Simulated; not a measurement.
## SiGe2 (model cell, started as antifluorite), mode at q = (0, 0.25, 0.25) of 30.0i cm⁻¹, pattern of space group no. 63: energy from the parent against largest atomic shift, fitted and tested on a withheld row

System: SiGe2 (model cell, started as antifluorite), mode at q = (0, 0.25, 0.25) of 30.0i cm⁻¹, pattern of space group no. 63, 4 Si and 8 Ge in the cell. Cell as run: a = 4.327, b = 4.327, c = 12.239 Å, angles 90.0, 90.0, 90.0°, 12 atoms. From the study “What SiGe2 (model cell, started as antifluorite) distorts into”.

Method: DFT PBEsol, scalar-relativistic, plane waves, PAW. Settings shared by all rows: cutoff 420 eV, Methfessel-Paxton occupations, smearing width 0.15 eV. Of the 4 patterns followed to their end from this parent, this one ends 47.8 meV/atom above the lowest, Pnma. Another end point lies within 1 meV/atom; how such a difference moves with mesh and cutoff was not tested. Each path keeps the symmetry of its pattern, so a lower phase may lie along a pattern not tried. The starting cell was built on a prototype and not taken from a measurement, so the phase need not exist.

Computed values, one withheld:

```csv
largest atomic shift (Å),energy from the parent (meV/atom)
0,0.000
0.04,-0.044
0.08,-0.168
0.14,-0.469
0.22,-0.969
0.32,-1.260
0.45,-0.157
0.6,?
```

**Question.** Choose a law, fit it, and give the withheld energy from the parent (largest atomic shift = 0.6 Å).

**Law.** Measured from the parent, where it is zero, the energy is expanded in even powers of the amplitude, as for a mode whose two signs are alike. In symbols, E = c2 u² + c4 u⁴ + c6 u⁶, with energy from the parent in meV/atom.

**Fit.** Least squares on 6 rows gives c2 = -27.4896, c4 = 164.732 and c6 = -162.008.

```csv
largest atomic shift (Å),computed,fit,computed − fit
0.04,-0.044,-0.0436,-0.0004
0.08,-0.168,-0.1692,0.0012
0.14,-0.469,-0.4767,0.0077
0.22,-0.969,-0.9630,-0.0060
0.32,-1.260,-1.2615,0.0015
0.45,-0.157,-0.1569,-0.0001
```

The quadratic term is negative, so the parent is unstable along this mode; the fit's minimum lies at u = 0.312 Å, 1.26 meV/atom down.

**Prediction.** At largest atomic shift = 0.6 Å the law predicts 3.8944 meV/atom. The computed value is 5.084 meV/atom, 1.1896 above the prediction (30.5 % of it). The row lies beyond the fitted rows, so this is an extrapolation. The miss is 290 times the rms residual of the fit, 0.0041.

So the prediction fails: the law follows the fitted rows but not this one.

Measured cost of this study's runs, whether or not they are used above (PBEsol, SiGe2, cutoff 420 eV), all on 4 threads of Arm Neoverse V2, shared host:

| run | atoms | k-mesh | q-mesh | runs | wall time |
| --- | --- | --- | --- | --- | --- |
| SCF | 3 | 6×6×6 | – | 1 | 0.88 s |
| cell relaxation | 3 | 10×10×10 | – | 2 | 1.5 to 3.9 s each |
| cell relaxation | 3 | 12×12×12 | – | 1 | 2.8 s |
| SCF | 3 | 12×12×12 | – | 1 | 1.4 s |
| DFPT phonons | 3 | 12×12×12 | – | 1 | 11 s |
| DFPT phonons | 3 | 12×12×12 | 4×4×4 | 1 | 6.1 min |
| SCF | 12 | 8×6×4 | – | 9 | 5.2 to 13 s each |
| cell relaxation | 12 | 8×6×4 | – | 1 | 4.4 min |
| SCF | 12 | 8×8×4 | – | 9 | 7.5 to 12 s each |

[Logs are printed without paths, hosts, clocks, repeated set-up lines and the standing remarks that a program may print on its own settings, such as how far it seeks lower states.]

[Hosts, paths, dates, database ids (printed as entryN), source tags and the programs' standing remarks are cut or masked in the printed files.]
